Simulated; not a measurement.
Computed results, one entry a study.

```
! title: A hypothetical structure for Ga3Mo
! method: DFT, PBE, plane-wave PAW, files of the set soft_1, scalar-relativistic, no spin, cell and ions relaxed at zero pressure; PAW set soft_1
! program: unnamed code
! settings: cutoff 420 eV, 10×10×10 k-mesh, Fermi-Dirac occupations, smearing width 0.05 eV, PAW set soft 1
! cost: 1 run, 15 s in all on 4 threads of Arm Neoverse V2, shared host (the runs of this entry)
! notes: The runs have no spin, and magnetism wasn’t tested.
! space group, relaxed: I4/mmm
! conventional cell: a = 3.796, b = 3.796, c = 8.562 Å; α = 90.0°, β = 90.0°, γ = 90.0°
! volume per atom: 15.42 Å³ (guess 16.63)
CELL_PARAMETERS angstrom
-1.89786 1.89786 4.28097
1.89786 -1.89786 4.28097
1.89786 1.89786 -4.28097
ATOMIC_POSITIONS crystal
Mo 0.00000 0.00000 0.00000
Ga 0.25000 0.75000 0.50000
Ga 0.75000 0.25000 0.50000
Ga 0.50000 0.50000 0.00000
```

[Logs are printed without paths, hosts, clocks, repeated set-up lines and the standing remarks that a program may print on its own settings, such as how far it seeks lower states.]

[Hosts, paths, dates, database ids (printed as entryN), source tags and the programs' standing remarks are cut or masked in the printed files.]
